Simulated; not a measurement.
## CdH2Se2 (built on the sites of a database entry of CdH2O2): phonon inputs changed

Wanted: the effect of changed and faulty phonon settings on CdH2Se2 (built on the sites of a database entry of CdH2O2).

Calculated with an electronic-structure code; DFT PBEsol, scalar-relativistic, plane waves, PAW.

The structure was built from a prototype and need not be the compound's stable phase.

**1. The structure**

Symmetry: P-3m1, No. 164, trigonal system. Conventional cell: a = 4.323 Å, b = 4.323 Å, c = 5.900 Å, α = 90.00°, β = 90.00°, γ = 120.00°. Cd has 6 Se at 2.81 Å nearest. H has 1 Se at 1.49 Å nearest. Se has 1 H at 1.49 Å and 3 Cd at 2.81 Å nearest. Farther neighbours and most contacts between anions are not listed.

**2. Modes at Γ**

The cell comes from relaxations at this level that are not shown. The zone centre comes first: it holds the modes that light can see, as far as symmetry allows. The response to a homogeneous field gives the Born charges and the dielectric tensor, and its change with displacement the Raman tensors.

Contents of input.yaml:

```yaml
crystal:
  lattice:
    - [4.3232027575, 3.0369e-06, 0.0]
    - [-2.1616040088, 3.7440018952, 0.0]
    - [0.0, 0.0, 5.8999750515]
  atoms:
    - { symbol: Cd, position: [0.0, 0.0, 0.0] }
    - { symbol: H, position: [0.6666666667, 0.3333333333, 0.5300719046] }
    - { symbol: H, position: [0.3333333333, 0.6666666667, 0.4699280954] }
    - { symbol: Se, position: [0.6666666667, 0.3333333333, 0.7823062415] }
    - { symbol: Se, position: [0.3333333333, 0.6666666667, 0.2176937585] }
kpoints:
  mp_grid: { grid: [6, 6, 4] }
hamiltonian:
  xc: pbesol
scf:
  occupations: { method: fixed }
output:
  eigenvalues: true
phonons:
  method: dfpt
  dielectric: true
  rigid_motions: translations
  raman: true
```

On the command line:

```console
dft run input.yaml --threads 8 --pin off --max-ram 14336MiB --backend cpu --events-out ev --progress --plain --runs-dir out
```

Numbers of over 12 decimals in the logs are rounded to 6 here.

Log:

```text
Engine: dft, x86_64-unknown-linux-gnu
Pseudopotentials: kind: paw
Pseudopotential: Cd, paw, valence charge 20, recommended cutoff 420 eV (normal), Cd.paw
Pseudopotential: H, paw, valence charge 1, recommended cutoff 420 eV (normal), H.paw
Pseudopotential: Se, paw, valence charge 16, recommended cutoff 420 eV (normal), Se.paw
Functional definition: PBEsol
  exchange = pbesol_x
  correlation = pbesol_c
Crystal: 5 atoms, lattice volume = 95.498 Å³
Basis set: ecut = 420 eV, 1873 PW (Γ), exchange–correlation on 60×60×80 points (8 copies of the dense FFT grid, shifted against one another)
Bands: 33, of which v1, the nominal top of the filled ones, is band 27 counted from 1 (26 counted from 0)
Symmetry: 12 space group operations
k-points: 47 of 144 (irreducible under 2 space group operations, time reversal used)
Non-local potential: Cd, projectors of the file, l = 0: 3, l = 1: 2, l = 2: 2, l = 3: 1
Non-local potential: H, projectors of the file, l = 0: 2, l = 1: 1
Non-local potential: Se, projectors of the file, l = 0: 2, l = 1: 2, l = 2: 3, l = 3: 1
PAW form: soft (Blöchl's): semilocal exchange-correlation on the pseudo side does not see the compensation charge
PAW frozen core: Cd, regenerated for the run's functional, and the local potential with it (the file was generated under x = pbe(κ = 0.804, μ = 0.219515), c = pbe(β = 0.066725))
PAW frozen core: Se, regenerated for the run's functional, and the local potential with it (the file was generated under x = pbe(κ = 0.804, μ = 0.219515), c = pbe(β = 0.066725))
PAW one-centre angular grid: Cd, 590 points (default); XC on 64 Gauss nodes
PAW one-centre angular grid: H, 110 points (default); XC on 64 Gauss nodes
PAW one-centre angular grid: Se, 590 points (default); XC on 64 Gauss nodes
Initial density: superposition of atomic densities (neutral atoms: chi_scale 0, normalization atom), corrected by the library's trained network
Initial wavefunctions: pseudopotential atomic-orbital guess
Functional: x = pbesol(κ = 0.804, μ = 0.123457), c = pbesol(β = 0.046)
SCF iter   1: F=—  HF=-19064.452464 eV  |F-HF|=—  |Δ(HF+E_count)|=         —  Δρ=5.37e-3  dr2=2.35e-2  ethr=1.77e-3  ⟨swp⟩=4.8  Hψ=5125  notcnv=0  defer=176
preconditioner: auto → Resta (q_TF=auto, 2.481 Å⁻¹)  ε∞=3.9  [insulator: Δε(μ)=0.919 eV  Ē_g=11.435 eV  n_scr=22 (ndim 8)  ℏωp=19.4 eV  f_vac=0.141  ε∞_Penn≈3.9]
SCF iter   2: F=—  HF=-19064.446824 eV  |F-HF|=—  |Δ(HF+E_count)|=   5.64e-3  Δρ=2.42e-3  dr2=5.23e-3  ethr=4.36e-5  ⟨swp⟩=2.6  Hψ=2900  notcnv=0  defer=186
SCF iter   3: F=—  HF=-19064.445786 eV  |F-HF|=—  |Δ(HF+E_count)|=   1.04e-3  Δρ=5.11e-4  dr2=3.71e-4  ethr=9.68e-6  ⟨swp⟩=2.0  Hψ=2007  notcnv=0  defer=186
SCF iter   4: F=—  HF=-19064.445824 eV  |F-HF|=—  |Δ(HF+E_count)|=   3.79e-5  Δρ=1.89e-4  dr2=4.27e-5  ethr=6.87e-7  ⟨swp⟩=2.0  Hψ=2177  notcnv=0  defer=186
SCF iter   5: F=—  HF=-19064.445853 eV  |F-HF|=—  |Δ(HF+E_count)|=   2.86e-5  Δρ=5.20e-5  dr2=4.12e-6  ethr=7.90e-8  ⟨swp⟩=2.2  Hψ=2402  notcnv=0  defer=103
SCF iter   6: F=—  HF=-19064.445852 eV  |F-HF|=—  |Δ(HF+E_count)|=   6.30e-7  Δρ=2.50e-5  dr2=6.35e-7  ethr=7.63e-9  ⟨swp⟩=2.0  Hψ=2551  notcnv=0  defer=82
SCF iter   7: F=—  HF=-19064.445853 eV  |F-HF|=—  |Δ(HF+E_count)|=   9.84e-7  Δρ=9.62e-6  dr2=1.00e-7  ethr=1.18e-9  ⟨swp⟩=2.0  Hψ=2692  notcnv=0  defer=82
SCF iter   8: F=—  HF=-19064.445854 eV  |F-HF|=—  |Δ(HF+E_count)|=   3.00e-7  Δρ=2.17e-6  dr2=8.98e-9  ethr=1.86e-10  ⟨swp⟩=2.8  Hψ=2704  notcnv=0  defer=95
SCF iter   9: F=—  HF=-19064.445854 eV  |F-HF|=—  |Δ(HF+E_count)|=   3.57e-8  Δρ=5.24e-7  dr2=6.37e-10  ethr=1.66e-11  ⟨swp⟩=2.0  Hψ=2081  notcnv=0  defer=98
SCF iter  10: F=-19064.445854 eV  HF=-19064.445854 eV  |F-HF|=3.27e-11  |Δ(HF+E_count)|=   1.14e-9  Δρ=2.07e-7  dr2=4.75e-11  ethr=1.00e-12  ⟨swp⟩=12.9  Hψ=9827  notcnv=0
SCF 1 converged in 10 iterations: F = -19064.445854 eV  dr2 = 4.75e-11
  Residual-converged pass: ⟨swp⟩=1.2  Hψ=1753  notcnv=0  max |occ|·‖R‖ = 7.1e-9 eV (tolerance 1.0e-8 eV)  dr2=4.75e-11  dr2_onsite=5.73e-12  max |Δocc| = 0.0e0
  greatest PAW one-centre occupation: 1.000 electrons in one spin orbital (limit 2), on the Cd atom at site 0 (counted from 0), in its partial waves of l = 0
DFPT response loops at Γ: preconditioner auto → Resta (q_TF=auto, 2.481 Å⁻¹)  ε∞=8.1 (no band partly filled); β = 1.00, the filter's whole step (`scf.mixing.beta` (0.50) is not read by the response loops at its default; to damp them type it under 1.00, their step now; it binds the ground state too); Broyden in place of MSR1
── the response to a field inside a basis, on 10×10×6 k-points: an SCF that follows is theirs, and a resumed run solves both again ──
Bands: 28, of which v1, the nominal top of the filled ones, is band 27 counted from 1 (26 counted from 0)
k-points: 165
Initial density: handed on by an earlier stage of this run
Initial wavefunctions: pseudopotential atomic-orbital guess (no wavefunctions were taken with the density)
Eigensolver: Dense (165 Hₖ)
SCF iter   1: F=—  HF=-19064.429745 eV  |F-HF|=—  |Δ(HF+E_count)|=         —  Δρ=1.99e-4  dr2=1.85e-5  ethr=1.00e-1
preconditioner: auto → Resta (q_TF=auto, 2.481 Å⁻¹)  ε∞=5.6  [insulator: Δε(μ)=0.965 eV  Ē_g=9.070 eV  n_scr=22 (ndim 8)  ℏωp=19.4 eV  f_vac=0.132  ε∞_Penn≈5.6]
SCF iter   2: F=—  HF=-19064.429749 eV  |F-HF|=—  |Δ(HF+E_count)|=   4.04e-6  Δρ=1.05e-4  dr2=4.84e-6  ethr=3.43e-8
SCF iter   3: F=—  HF=-19064.429752 eV  |F-HF|=—  |Δ(HF+E_count)|=   2.82e-6  Δρ=2.59e-5  dr2=5.20e-7  ethr=8.96e-9
SCF iter   4: F=—  HF=-19064.429752 eV  |F-HF|=—  |Δ(HF+E_count)|=   2.12e-7  Δρ=7.24e-6  dr2=6.01e-8  ethr=9.64e-10
SCF iter   5: F=—  HF=-19064.429752 eV  |F-HF|=—  |Δ(HF+E_count)|=   5.48e-8  Δρ=2.57e-6  dr2=5.40e-9  ethr=1.11e-10
SCF iter   6: F=—  HF=-19064.429752 eV  |F-HF|=—  |Δ(HF+E_count)|=   4.07e-9  Δρ=7.79e-7  dr2=7.74e-10  ethr=1.00e-11
SCF iter   7: F=-19064.429752 eV  HF=-19064.429752 eV  |F-HF|=1.60e-10  |Δ(HF+E_count)|=   1.05e-9  Δρ=2.34e-7  dr2=6.38e-11  ethr=1.43e-12
SCF 1 converged in 7 iterations: F = -19064.429752 eV  dr2 = 6.38e-11
DFPT response loops at Γ: preconditioner auto → Resta (q_TF=auto, 2.481 Å⁻¹)  ε∞=7.9 (no band partly filled); β = 1.00, the filter's whole step (`scf.mixing.beta` (0.50) is not read by the response loops at its default; to damp them type it under 1.00, their step now; it binds the ground state too); Broyden in place of MSR1
DFPT response loops at Γ: mixed as the last ones told, above
WARN: field response: ε∞ stands inside a basis, on 10×10×6 points; the force constants stand on the 6×6×4 k-mesh, whose period is 9.99 times the interband length at k = (0.0000, 0.0000, 0.0000), direct gap 1.625 eV, under 14: take them and everything formed from them as unconverged, and compare with a denser kpoints.mp_grid
SCF converged after 10 iterations
Free energy (F): -19064.445854 eV
Harris-Foulkes:  -19064.445854 eV  (|F-HF|=3.27e-11)
Internal energy: -19064.445854 eV  (E = F + TS)
E sigma→0 (E₀):  -19064.445854 eV
Fermi energy:    6.113098 eV
--- Per-component energies (eV) ---
  E_band       = -1355.648481
  E_kinetic    = 766.930194
  E_local      = -9749.536529  (includes V_loc(G=0)·N_el)
  E_nonlocal   = -1144.946452
  E_hartree    = 4658.104486
  E_xc         = -398.205058
  E_vxc        = -438.109422  (∫ρ·V_xc dr)
  E_paw        = -7751.171789  (= ΣΔE_a)
  E_vpaw       = -106.192125  (= ΣTr[D̂ρ^β])
  E_aug_tail   = -0.003408  (compensation charges beyond the density's cutoff)
  E_ewald      = -5447.976159
  E_core_change = 2.358861  (= ΣΔE_core)
  E_smearing   = -0.000000  (= −TS)
  E_closure    = -0.000000  (closes the sum)
  Σ components = -19064.445854   (vs F -19064.445854, Δ=0.00e0)
--- Band table (eV; the first three rows and the last of 47) ---
  k-point 0: bands = [... 23 lower, 5.3302, 5.3302, 5.4098, 5.4098, 7.0347, 8.3233, 11.7299, 12.0499, ... 2 higher]
  k-point 1: bands = [... 23 lower, 5.2169, 5.2169, 5.5529, 5.5529, 7.6015, 8.7030, 11.2308, 11.7477, ... 2 higher]
  k-point 2: bands = [... 23 lower, 5.1642, 5.1642, 5.6359, 5.6359, 8.4692, 9.2109, 9.8648, 11.5132, ... 2 higher]
  k-point 46: bands = [... 23 lower, 2.3687, 3.7756, 4.5096, 5.2973, 9.2746, 10.2381, 10.5520, 12.0891, ... 2 higher]
--- Phonons (Γ-DFPT): 6 representative perturbations + reference, on 47 of 144 k-points (Σ response iterations 24) ---
  k mesh reduced under 2 symmetry operations, with k and −k counted as one. Each operation leaves every solved perturbation unchanged. A smaller set is not considered because the run solves the response to a homogeneous field
  ASR residual: 3.362e-5 → 0.000e0 eV/Å²; symmetrization residual: 4.350e-4 eV/Å²
  ASR residual per site (eV/Å²): 3.36e-5 2.90e-5 2.90e-5 1.64e-5 1.64e-5
  Γ frequencies (cm⁻¹): 0.00 0.00 0.00 45.62 45.62 89.27 89.27 114.87 144.33 213.09 213.09 427.13 427.13 2238.64 2241.30
  ε∞ (high-frequency dielectric tensor):
        6.805161     0.000000     0.000000
        0.000000     6.805161     0.000000
        0.000000     0.000000     5.166558
  ε⁰ (static dielectric tensor: ions relaxed, cell fixed):
       39.765067    -0.000000    -0.000000
       -0.000000    39.765067    -0.000000
       -0.000000    -0.000000     6.975433
  ε⁰ − ε∞ (ionic part):
       32.959905    -0.000000    -0.000000
       -0.000000    32.959905    -0.000000
       -0.000000    -0.000000     1.808875
  softest optical mode at Γ: 45.62 cm⁻¹; the repairs (sum rule, projections) moved no ω² at Γ by more than (42.05 cm⁻¹)²
  Born effective charges Z* (e; rows j = field, columns β = displacement):
    site 0:
         2.99171    0.00000    0.00000
         0.00000    2.99171    0.00000
         0.00000    0.00000    1.74188
    site 1:
        -0.09069    0.00000    0.00000
         0.00000   -0.09069    0.00000
         0.00000    0.00000    0.12348
    site 2:
        -0.09069    0.00000    0.00000
         0.00000   -0.09069    0.00000
         0.00000    0.00000    0.12348
    site 3:
        -1.40517   -0.00000   -0.00000
        -0.00000   -1.40517   -0.00000
        -0.00000   -0.00000   -0.99442
    site 4:
        -1.40517   -0.00000   -0.00000
        -0.00000   -1.40517   -0.00000
        -0.00000   -0.00000   -0.99442
  Z* charge neutrality: 1.095e-2 e pre-enforcement
  solved inside a basis spanned on kpoints, on 10×10×6 k-points transformed towards the longest dipole: ε∞ is read to err by 2.4e-2, Z* by 2.6e-2 e (field_mesh: kpoints solves on kpoints); Z* is corrected for what the basis lacks
  Raman tensors (in the event stream and the table raman_tensors.tsv): an entry may err by 2.2e1 Å², one of the second-order susceptibility by 6.8e-19 pm/V (basis, points and sum rule); their sum over the sites missed zero by 5.329e-15 Å² ahead of its enforcement
  optical modes at Γ without the LO–TO term, one row a degenerate level:
      ω (cm⁻¹)  modes    IR ((D/Å)²/amu)  static Raman (Å⁴/amu)  depolarisation
         45.62      2             6.1142                 0.0000               —
         89.27      2             0.0000                23.7736           0.750
        114.87      1             1.0664                 0.0000               —
        144.33      1             0.0000               229.4477           0.018
        213.09      2             0.6198                 0.0000               —
        427.13      2             0.0000               269.6823           0.750
       2238.64      1             0.8320                 0.0000               —
       2241.30      1             0.0000             36029.0371           0.021
  optical modes at Γ + LO–TO along q̂ = [1.0000, 0.0000, 0.0000]:
      ω (cm⁻¹)  modes    IR ((D/Å)²/amu)  static Raman (Å⁴/amu)  depolarisation
         45.62      1             3.0571                 0.0000               —
         89.27      2             0.0000                23.7736           0.750
        108.72      1             2.8557                 0.0000               —
        114.87      1             1.0664                 0.0000               —
        144.33      1             0.0000               229.4477           0.018
        213.09      1             0.3099                 0.0000               —
        216.15      1             0.5113                 0.0000               —
        427.13      2             0.0000               269.6823           0.750
       2238.64      1             0.8320                 0.0000               —
       2241.30      1             0.0000             36029.0371           0.021
  optical modes at Γ + LO–TO along q̂ = [0.0000, 1.0000, 0.0000]:
      ω (cm⁻¹)  modes    IR ((D/Å)²/amu)  static Raman (Å⁴/amu)  depolarisation
         45.62      1             3.0571                 0.0000               —
         89.27      2             0.0000                23.7736           0.750
        108.72      1             2.8557                 0.0000               —
        114.87      1             1.0664                 0.0000               —
        144.33      1             0.0000               229.4477           0.018
        213.09      1             0.3099                 0.0000               —
        216.15      1             0.5113                 0.0000               —
        427.13      2             0.0000               269.6823           0.750
       2238.64      1             0.8320                 0.0000               —
       2241.30      1             0.0000             36029.0371           0.021
  optical modes at Γ + LO–TO along q̂ = [0.0000, 0.0000, 1.0000]:
      ω (cm⁻¹)  modes    IR ((D/Å)²/amu)  static Raman (Å⁴/amu)  depolarisation
         45.62      2             6.1142                 0.0000               —
         89.27      2             0.0000                23.7736           0.750
        133.42      1             1.0649                 0.0000               —
        144.33      1             0.0000               229.4477           0.018
        213.09      2             0.6198                 0.0000               —
        427.13      2             0.0000               269.6823           0.750
       2239.44      1             0.8335                 0.0000               —
       2241.30      1             0.0000             36029.0371           0.021
```

The job ended after 2.1 min (8 threads of AMD EPYC 9R45, shared host; peak memory 3.5 GiB; 16 min of CPU time).

This step gave:

- gap on the k-mesh: 0.9216 eV
- volume per atom: 19.10 Å³
- sum-rule residual before enforcement: 3.36e-5 eV/Å²
- miss of the charge sum rule: 0.01095 e
- estimated error of the dielectric tensor: 0.02395
- estimated error of the Born charges: 0.02596 e
- point group: -3m
- highest optical mode at the zone centre (no LO-TO term): 2241 cm⁻¹
- lowest optical zone-centre mode: 45.62 cm⁻¹
- mean high-frequency dielectric constant: 6.259
- largest Born charge (third of the trace): 2.575 e
- mean static dielectric constant: 28.84
- top of the zone-centre spectrum with the field: 2241 cm⁻¹

Without the LO-TO term. Patterns of degenerate modes are one choice out of their space. Modes at Γ, with each element's share of the kinetic energy:

```
mode  frequency (cm⁻¹)  symmetry  Cd %  H %  Se %
   1               0.0  acoustic    41    1    58
   2               0.0  acoustic    41    1    58
   3               0.0  acoustic    41    1    58
   4              45.6        Eu    41   36    22
   5              45.6        Eu    41   36    22
   6              89.3        Eg     0    2    98
   7              89.3        Eg     0    2    98
   8             114.9       A2u    59    0    41
   9             144.3       A1g     0    1    99
  10             213.1        Eu    18   63    20
  11             213.1        Eu    18   63    20
  12             427.1        Eg     0   98     2
  13             427.1        Eg     0   98     2
  14            2238.6       A2u     0   99     1
  15            2241.3       A1g     0   99     1
```

Displacements in mode 4 (45.6 cm⁻¹), the largest set to 1:
```
Cd1 -0.03  0.14  0.00
H2   0.20 -1.00  0.00
H3   0.20 -1.00  0.00
Se4  0.02 -0.09  0.00
Se5  0.02 -0.09  0.00
```

Displacements in mode 13 (427.1 cm⁻¹), the largest set to 1:
```
Cd1  0.00  0.00  0.00
H2   1.00  0.05  0.00
H3  -1.00 -0.05  0.00
Se4 -0.02  0.00  0.00
Se5  0.02  0.00  0.00
```

Before it was imposed, the acoustic sum rule was missed by 3.4e-5 eV/Å² and the charge sum rule by 0.011 e. Small misses are needed for a sound result but don't prove that mesh and cutoff are converged. The lowest optical mode is real, 45.6 cm⁻¹.

The log warns of the k mesh: “the force constants stand on the 6×6×4 k-mesh, whose period is 9.99 times the interband length at k = (0.0000, 0.0000, 0.0000), direct gap 1.625 eV, under 14: take them and everything formed from them as unconverged”.

(Continued in part 2 of 2.)

[Logs are printed without paths, hosts, clocks, repeated set-up lines and the standing remarks that a program may print on its own settings, such as how far it seeks lower states.]

[Hosts, paths, dates, database ids (printed as entryN), source tags and the programs' standing remarks are cut or masked in the printed files.]
